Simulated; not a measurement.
# I(V) of Zn(0001) / 5.0 Å / 3 layers Re(0001) / 4.5 Å / Zn(0001)

Aim: the current through Zn(0001) / 5.0 Å / 3 layers Re(0001) / 4.5 Å / Zn(0001) against voltage, with the density solved under bias.

Main program and level: unnamed code; plane-wave DFT, PBE, PAW files; density and current solved under bias between two reservoirs (Landauer), atoms on ideal sites; PAW set soft_1.

## (1) The structure

The cell holds 23 atoms: 20 Zn and 3 Re. Cell: a = 2.665 Å, b = 2.665 Å, c = 72.806 Å, α = 90.0°, β = 90.0°, γ = 120.0°. It derives from Zn and Re. Regions: left lead, 10 atoms (10 Zn); right lead, 10 atoms (10 Zn); film, 3 atoms (3 Re). Vacuum lies along c.

## (2) With a voltage probe of 50 meV

The density is solved on a 8×8 mesh with one point along the slab's normal, since vacuum closes the cell; the transmission takes a finer 16×16 mesh, because tunnelling weighs small parts of the zone. The current is taken at 300 K, and the energy step of 0.036 eV resolves that Fermi function; the density is filled with the wider smearing of 0.1 eV, which the coarser mesh needs. The outer part of each lead acts as a reservoir. The middle film gets a voltage probe: a level width of 0.05 eV and a Fermi level of its own, at which no net current enters it.

Input file input.yaml:

```yaml
crystal:
  lattice:
    - [2.6648, 0.0, 0.0]
    - [-1.3324, 2.307784496, 0.0]
    - [0.0, 0.0, 72.8055011753]
  atoms:
    - { symbol: Zn, position: [0.3333333333, 0.6666666667, 0.0961465808] }
    - { symbol: Zn, position: [0.6666666667, 0.3333333333, 0.1301186016] }
    - { symbol: Zn, position: [0.3333333333, 0.6666666667, 0.1640906224] }
    - { symbol: Zn, position: [0.6666666667, 0.3333333333, 0.1980626432] }
    - { symbol: Zn, position: [0.3333333333, 0.6666666667, 0.232034664] }
    - { symbol: Zn, position: [0.6666666667, 0.3333333333, 0.2660066848] }
    - { symbol: Zn, position: [0.3333333333, 0.6666666667, 0.2999787056] }
    - { symbol: Zn, position: [0.6666666667, 0.3333333333, 0.3339507264] }
    - { symbol: Zn, position: [0.3333333333, 0.6666666667, 0.3679227471] }
    - { symbol: Zn, position: [0.6666666667, 0.3333333333, 0.4018947679] }
    - { symbol: Re, position: [0.3333333333, 0.6666666667, 0.4705708971] }
    - { symbol: Re, position: [0.6666666667, 0.3333333333, 0.5034338065] }
    - { symbol: Re, position: [0.3333333333, 0.6666666667, 0.5362967158] }
    - { symbol: Zn, position: [0.6666666667, 0.3333333333, 0.5981052321] }
    - { symbol: Zn, position: [0.3333333333, 0.6666666667, 0.6320772529] }
    - { symbol: Zn, position: [0.6666666667, 0.3333333333, 0.6660492736] }
    - { symbol: Zn, position: [0.3333333333, 0.6666666667, 0.7000212944] }
    - { symbol: Zn, position: [0.6666666667, 0.3333333333, 0.7339933152] }
    - { symbol: Zn, position: [0.3333333333, 0.6666666667, 0.767965336] }
    - { symbol: Zn, position: [0.6666666667, 0.3333333333, 0.8019373568] }
    - { symbol: Zn, position: [0.3333333333, 0.6666666667, 0.8359093776] }
    - { symbol: Zn, position: [0.6666666667, 0.3333333333, 0.8698813984] }
    - { symbol: Zn, position: [0.3333333333, 0.6666666667, 0.9038534192] }
kpoints:
  mp_grid: { grid: [8, 8, 1] }
hamiltonian:
  xc: pbe
  pseudopotentials: { kind: paw, paw: { folder: soft_1 } }
scf:
  occupations: { method: fermi_dirac, width: 0.1 }
  max_iter: 80
output:
  current_voltage:
    leads: [[4, 6], [17, 19]]
    bias: [0.5]
    kmesh: [16, 16]
    de: 0.036
    electrode_ends: [9, 13]
    voltage_probe: { sites: [10, 12], broadening: 0.05 }
  write_potential: true
  write_density: true
  volumetric_format: npy
```

On the command line:

```bash
$ dft run input.yaml --threads 4 --pin off --max-ram 15360MiB --backend cpu --events-out ev --progress --plain --runs-dir out
```

Numbers of over 12 decimals in the logs are rounded to 6 here.

The log of the run:

```text
Engine: dft, aarch64-unknown-linux-gnu
Pseudopotentials: kind: paw
Pseudopotential: Zn, paw, valence charge 12, recommended cutoff 420 eV (normal), soft_1/Zn.paw
Pseudopotential: Re, paw, valence charge 15, recommended cutoff 420 eV (normal), soft_1/Re.paw
Functional definition: PBE
  parameter kappa = 0.804
  parameter beta = 0.066725
  exchange = pbe_x(kappa = kappa, mu = beta*pi^2/3)
  correlation = pbe_c(beta = beta)
Crystal: 23 atoms, lattice volume = 447.738 Å³
Basis set: ecut = 420 eV, 8937 PW (Γ)
Bands: 171, of which v1, the nominal top of the filled ones, is band 143 counted from 1 (142 counted from 0)
Symmetry: 6 space group operations
Space group: P3m1 (ITA 156), of the structure as read, at distance tolerance 7.7e-5 Å
k-points: 10 of 64 (time reversal used)
Non-local potential: Zn, projectors of the file, l = 0: 2, l = 1: 2, l = 2: 3, l = 3: 1
Non-local potential: Re, projectors of the file, l = 0: 3, l = 1: 2, l = 2: 2, l = 3: 1
PAW form: soft (Blöchl's): semilocal exchange-correlation on the pseudo side does not see the compensation charge
PAW one-centre angular grid: Zn, 590 points (default); XC on 64 Gauss nodes
PAW one-centre angular grid: Re, 590 points (default); XC on 64 Gauss nodes
Initial wavefunctions: pseudopotential atomic-orbital guess
Functional: x = pbe(κ = 0.804, μ = 0.219515), c = pbe(β = 0.066725)
SCF iter   1: F=—  HF=-98996.341655 eV  |F-HF|=—  |Δ(HF+E_count)|=         —  Δρ=7.15e-2  dr2=2.82e3  ethr=3.10e-3  ⟨swp⟩=8.5  Hψ=8251  notcnv=0  defer=51
preconditioner: auto → LDOS  [metal: Δε(μ)=0.080 eV  Ē_g=8.808 eV  σ=0.100 eV  W_gap=0.19  n_scr=58 (ndim 8)  ℏωp=28.4 eV  f_vac=0.187  D(μ)=9.05/eV (n_scr^D=44)  β→1.0]
SCF iter   2: F=—  HF=-98994.355084 eV  |F-HF|=—  |Δ(HF+E_count)|=    1.99e0  Δρ=9.07e-2  dr2=2.99e2  ethr=3.10e-3  ⟨swp⟩=3.3  Hψ=3909  notcnv=0  defer=86
SCF iter   3: F=—  HF=-98985.587319 eV  |F-HF|=—  |Δ(HF+E_count)|=    8.77e0  Δρ=1.58e-2  dr2=5.48e0  ethr=3.10e-3  ⟨swp⟩=3.0  Hψ=3545  notcnv=0  defer=78
SCF iter   4: F=—  HF=-98985.309213 eV  |F-HF|=—  |Δ(HF+E_count)|=   2.78e-1  Δρ=7.23e-3  dr2=1.69e0  ethr=1.92e-3  ⟨swp⟩=2.0  Hψ=2298  notcnv=0  defer=82
SCF iter   5: F=—  HF=-98985.277877 eV  |F-HF|=—  |Δ(HF+E_count)|=   3.13e-2  Δρ=1.51e-3  dr2=6.58e-2  ethr=5.92e-4  ⟨swp⟩=1.9  Hψ=1726  notcnv=0  defer=84
SCF iter   6: F=—  HF=-98985.274340 eV  |F-HF|=—  |Δ(HF+E_count)|=   3.54e-3  Δρ=6.97e-4  dr2=3.30e-3  ethr=2.31e-5  ⟨swp⟩=2.1  Hψ=3162  notcnv=0  defer=74
SCF iter   7: F=—  HF=-98985.274439 eV  |F-HF|=—  |Δ(HF+E_count)|=   9.91e-5  Δρ=3.91e-4  dr2=6.32e-4  ethr=1.16e-6  ⟨swp⟩=2.0  Hψ=2850  notcnv=0  defer=74
SCF iter   8: F=—  HF=-98985.274415 eV  |F-HF|=—  |Δ(HF+E_count)|=   2.38e-5  Δρ=6.58e-5  dr2=2.65e-4  ethr=2.22e-7  ⟨swp⟩=2.0  Hψ=2765  notcnv=0  defer=74
SCF iter   9: F=—  HF=-98985.274412 eV  |F-HF|=—  |Δ(HF+E_count)|=   2.88e-6  Δρ=2.98e-5  dr2=1.92e-5  ethr=9.29e-8  ⟨swp⟩=1.0  Hψ=1636  notcnv=0  defer=74
SCF iter  10: F=—  HF=-98985.274387 eV  |F-HF|=—  |Δ(HF+E_count)|=   2.50e-5  Δρ=1.02e-5  dr2=1.16e-6  ethr=6.72e-9  ⟨swp⟩=2.0  Hψ=2923  notcnv=0  defer=74
SCF iter  11: F=—  HF=-98985.274388 eV  |F-HF|=—  |Δ(HF+E_count)|=   1.31e-7  Δρ=5.29e-6  dr2=1.42e-7  ethr=4.08e-10  ⟨swp⟩=2.3  Hψ=3028  notcnv=0  defer=74
SCF iter  12: F=-98985.274388 eV  HF=-98985.274388 eV  |F-HF|=1.27e-9  |Δ(HF+E_count)|=   3.27e-8  Δρ=1.89e-6  dr2=1.55e-8  ethr=3.51e-11  ⟨swp⟩=13.4  Hψ=6964  notcnv=0
SCF 1 converged in 12 iterations: F = -98985.274388 eV  dr2 = 1.55e-8
  greatest PAW one-centre occupation: 1.000 electrons in one spin orbital (limit 2), on the Re atom at site 11 (counted from 0), in its partial waves of l = 0
bias +0 V, iteration  1: dr2 5.88e-2 eV, mean Fermi level 8.8746 eV
bias +0 V, iteration  2: dr2 1.12e-3 eV, mean Fermi level 8.8691 eV
bias +0 V, iteration  3: dr2 1.25e-3 eV, mean Fermi level 8.8712 eV
bias +0 V, iteration  4: dr2 2.69e-5 eV, mean Fermi level 8.8706 eV
bias +0 V, iteration  5: dr2 2.55e-6 eV, mean Fermi level 8.8706 eV
bias +0 V, iteration  6: dr2 3.61e-7 eV, mean Fermi level 8.8706 eV
bias +0 V, iteration  7: dr2 1.52e-7 eV, mean Fermi level 8.8706 eV
bias +0 V, iteration  8: dr2 1.31e-8 eV, mean Fermi level 8.8706 eV
transmission: 153 of 1530 steps passed
transmission: 306 of 1530 steps passed
[...]
transmission: 1530 of 1530 steps passed
bias +0.5 V, iteration  1: dr2 7.92e1 eV, mean Fermi level 8.9291 eV
bias +0.5 V, iteration  2: dr2 1.87e1 eV, mean Fermi level 8.9018 eV
bias +0.5 V, iteration  3: dr2 1.37e0 eV, mean Fermi level 8.8906 eV
bias +0.5 V, iteration  4: dr2 5.81e-3 eV, mean Fermi level 8.8871 eV
bias +0.5 V, iteration  5: dr2 5.43e-4 eV, mean Fermi level 8.8860 eV
bias +0.5 V, iteration  6: dr2 1.08e-5 eV, mean Fermi level 8.8858 eV
bias +0.5 V, iteration  7: dr2 5.70e-6 eV, mean Fermi level 8.8857 eV
bias +0.5 V, iteration  8: dr2 7.96e-7 eV, mean Fermi level 8.8857 eV
bias +0.5 V, iteration  9: dr2 1.39e-7 eV, mean Fermi level 8.8857 eV
bias +0.5 V, iteration 10: dr2 1.64e-8 eV, mean Fermi level 8.8857 eV
transmission: 156 of 1560 steps passed
transmission: 312 of 1560 steps passed
[...]
transmission: 1560 of 1560 steps passed
bias +0.5 V, iteration  1: dr2 7.27e0 eV, mean Fermi level 8.8402 eV
bias +0.5 V, iteration  2: dr2 9.65e-1 eV, mean Fermi level 8.8557 eV
bias +0.5 V, iteration  3: dr2 3.53e-2 eV, mean Fermi level 8.8645 eV
bias +0.5 V, iteration  4: dr2 7.40e-4 eV, mean Fermi level 8.8658 eV
bias +0.5 V, iteration  5: dr2 7.38e-5 eV, mean Fermi level 8.8662 eV
bias +0.5 V, iteration  6: dr2 4.96e-6 eV, mean Fermi level 8.8662 eV
bias +0.5 V, iteration  7: dr2 5.73e-7 eV, mean Fermi level 8.8662 eV
bias +0.5 V, iteration  8: dr2 5.38e-8 eV, mean Fermi level 8.8662 eV
transmission: 156 of 1560 steps passed
transmission: 312 of 1560 steps passed
[...]
transmission: 1560 of 1560 steps passed
bias +0.5 V, iteration  1: dr2 1.42e0 eV, mean Fermi level 8.8891 eV
bias +0.5 V, iteration  2: dr2 3.45e-1 eV, mean Fermi level 8.8833 eV
bias +0.5 V, iteration  3: dr2 9.32e-3 eV, mean Fermi level 8.8771 eV
bias +0.5 V, iteration  4: dr2 5.32e-4 eV, mean Fermi level 8.8775 eV
bias +0.5 V, iteration  5: dr2 3.97e-5 eV, mean Fermi level 8.8777 eV
bias +0.5 V, iteration  6: dr2 1.03e-6 eV, mean Fermi level 8.8777 eV
bias +0.5 V, iteration  7: dr2 2.85e-7 eV, mean Fermi level 8.8776 eV
bias +0.5 V, iteration  8: dr2 1.69e-8 eV, mean Fermi level 8.8776 eV
transmission: 156 of 1560 steps passed
transmission: 312 of 1560 steps passed
[...]
transmission: 1560 of 1560 steps passed
WARN: The output density's exchange-correlation potential varies sharply where the density is thin. Do not read a vacuum level from v_tot or v_xc, or from such a field of the output density. On a cell that repeats whose density bears no net charge and no dipole along the vacuum's axis use v_es (v_loc + v_h of the components); under efield.dipole_correction with no amplitude use v_es + v_field, which holds any externa [...]
SCF converged after 12 iterations
Free energy (F): -98985.274388 eV
Harris-Foulkes:  -98985.274388 eV  (|F-HF|=1.27e-9)
Internal energy: -98984.974909 eV  (E = F + TS)
E sigma→0 (E₀):  -98985.124648 eV
Entropy (-TS):   -0.299478 eV (-13.021 meV/atom)
Fermi energy:    8.876159 eV
--- Per-component energies (eV) ---
  E_band       = -409.301497
  E_kinetic    = 4503.497051
  E_local      = -347449.864063  (includes V_loc(G=0)·N_el)
  E_nonlocal   = 16583.063589
  E_hartree    = 168317.819320
  E_xc         = -2635.584018
  E_vxc        = -1887.253457  (∫ρ·V_xc dr)
  E_paw        = -64031.064719  (= ΣΔE_a)
  E_vpaw       = -8794.363513  (= ΣTr[D̂ρ^β])
  E_aug_tail   = -0.005204  (compensation charges beyond the density's cutoff)
  E_ewald      = 125727.163134
  E_smearing   = -0.299478  (= −TS)
  E_closure    = -0.000000  (closes the sum)
  Σ components = -98985.274388   (vs F -98985.274388, Δ=0.00e0)
--- Band table (eV; the first three rows and the last of 10) ---
  k-point 0: bands = [... 139 lower, 7.1133, 7.1133, 7.2451, 7.3636, 7.4234, 7.4234, 7.6424, 7.6424, ... 24 higher]
  k-point 1: bands = [... 139 lower, 6.5574, 6.9411, 7.1069, 7.5517, 7.6363, 7.7355, 7.9568, 8.0010, ... 24 higher]
  k-point 2: bands = [... 139 lower, 6.8601, 6.8742, 8.1266, 8.2044, 8.3122, 8.7271, 9.2119, 9.2843, ... 24 higher]
  k-point 9: bands = [... 139 lower, 9.1451, 9.1452, 9.1606, 9.1619, 9.8133, 10.2529, 10.2858, 10.2925, ... 24 higher]
--- Current–voltage curve ---
  leads      : [4, 6] from 7.00 to 29.26 and [17, 19] from 43.55 to 65.81 Å, reservoirs outside 21.17 and 51.64
  electrodes : end at 29.26 and 43.55 Å
  density    : 206 bands, filled at a thermal energy of 1.000e-1 eV; current at 300 K
  bias (V)   current (A)   every other point   every other energy   edges, levels   drop (V)   electrons moved   misfit (meV)   iterations
        +0      0.0000e0            0.0000e0             0.0000e0        0.0000e0     +0.000            0.00e0           57.8   8
      +0.5     5.6745e-7           7.3880e-7            5.6891e-7      2.1323e-11     +0.489           4.48e-3           57.4   26
  At 0 V the conductance is 9.3296e-7 S, 1.5171e13 S/m².
```

Wall time 8.1 min (4 threads of Arm Neoverse V1, shared host); peak memory 2.5 GiB; 28 min of CPU time.

In the SCF lines HF is the Harris–Foulkes energy and dr2 the Hartree energy of the density residual, in eV; the loop may stop once dr2 is under the threshold and the program's other checks hold. Hψ counts applications of the Hamiltonian.

Numbers from this step:

```yaml
free_energy: -98985.2744 eV
energy_at_zero_smearing: -98985.1246 eV
fermi_energy: 8.876 eV
conductance_at_0_v: 1.52e13 S/m²
conductance_at_0_v_per_cell: 0.01204 G₀
current_at_0p5_v: 5.67e-7 A
voltage_drop_at_0p5_v: 0.4889 V
cell_area: 6.150 Å²
i_v_at_the_lowest_positive_bias_per_cell: 0.01465 G₀
```

Cell area 6.150 Å². The current through one cell, I by bias:

| bias (V) | current through one cell, I (μA) |
| --- | --- |
| 0.000 | 0 |
| 0.500 | 0.567 |

Curves for up to five of the biases; the window between the two Fermi levels is ±V/2. Transmission per spin, zone mean against energy, zero at the mean Fermi level; read off at these points:

| energy (eV) | 0 V | 0.5 V |
| --- | --- | --- |
| -0.540 | - | 0.0144 |
| -0.504 | - | 0.0125 |
| -0.432 | - | 0.00884 |
| -0.396 | - | 0.00779 |
| -0.324 | - | 0.00633 |
| -0.288 | 0.00776 | 0.00564 |
| -0.216 | 0.00616 | 0.00459 |
| -0.180 | 0.00559 | 0.00428 |
| -0.144 | 0.00519 | 0.00437 |
| -0.072 | 0.00477 | 0.00405 |
| -0.036 | 0.00444 | 0.00406 |
| 0.000 | 0.00427 | 0.00426 |
| 0.036 | 0.00448 | 0.00410 |
| 0.072 | 0.00471 | 0.00411 |
| 0.144 | 0.00494 | 0.00579 |
| 0.180 | 0.00578 | 0.00716 |
| 0.216 | 0.00703 | 0.00903 |
| 0.288 | 0.0113 | 0.0135 |
| 0.324 | - | 0.0150 |
| 0.396 | - | 0.0220 |
| 0.432 | - | 0.0274 |
| 0.504 | - | 0.0369 |
| 0.540 | - | 0.0406 |

Open channels of the leads at 0 V, zone mean against energy, zero at the Fermi level:

| energy (eV) | channels left | channels right |
| --- | --- | --- |
| -0.288 | 0.730 | 0.730 |
| -0.252 | 0.730 | 0.730 |
| -0.216 | 0.730 | 0.730 |
| -0.180 | 0.730 | 0.730 |
| -0.144 | 0.730 | 0.730 |
| -0.108 | 0.684 | 0.684 |
| -0.072 | 0.684 | 0.684 |
| -0.036 | 0.684 | 0.684 |
| 0.000 | 0.660 | 0.660 |
| 0.036 | 0.660 | 0.660 |
| 0.072 | 0.660 | 0.660 |
| 0.108 | 0.660 | 0.660 |
| 0.144 | 0.637 | 0.637 |
| 0.180 | 0.637 | 0.637 |
| 0.216 | 0.637 | 0.637 |
| 0.252 | 0.602 | 0.602 |
| 0.288 | 0.566 | 0.566 |

The Hartree potential energy less that at 0 V, planar mean, 0.5 V by z:

z (Å), Hartree potential energy less that at 0 V, planar mean, 0.5 V (eV) and a bar from the least value:
```
      0.0      0.000 ###############
      2.5      0.116 ######################
      5.0      0.227 ############################
      7.5      0.255 ##############################
     10.0      0.256 ##############################
     12.5      0.255 ##############################
     15.0      0.255 ##############################
     17.5      0.253 ##############################
     20.0      0.251 ##############################
     22.5      0.250 ##############################
     25.0      0.247 #############################
     27.5      0.250 ##############################
     30.0      0.244 #############################
     32.5     -0.006 ##############
     35.0     -0.039 ############
     37.5     -0.043 ############
     40.0     -0.046 ############
     42.5     -0.221 #
     45.0     -0.240 
     47.5     -0.238 
     50.0     -0.238 
     52.5     -0.236 
     55.0     -0.236 
     57.5     -0.240 
     60.0     -0.242 
     62.5     -0.242 
     65.0     -0.239 
     67.5     -0.224 #
     70.0     -0.130 #######
     72.5     -0.014 ##############
```

The biased cycles converged, and the potential of a lead differs from one period to the next by at most 58 meV, more than the few hundredths of an eV wanted.

By hand: at 0.5 V the transmission averages 0.00499 per spin between −V/2 and V/2, so I ≈ G0 T V = 7.748×10⁻⁵ S × 0.00499 × 0.5 V = 1.9e-7 A, against 5.7e-7 A from the program's sum. The listed transmission is the coherent part alone; the rest of the current passes by way of the voltage probe.

(Part 1 of 2 ends here.)

[Logs are printed without paths, hosts, clocks, repeated set-up lines and the standing remarks that a program may print on its own settings, such as how far it seeks lower states.]

[Hosts, paths, dates, database ids (printed as entryN), source tags and the programs' standing remarks are cut or masked in the printed files.]
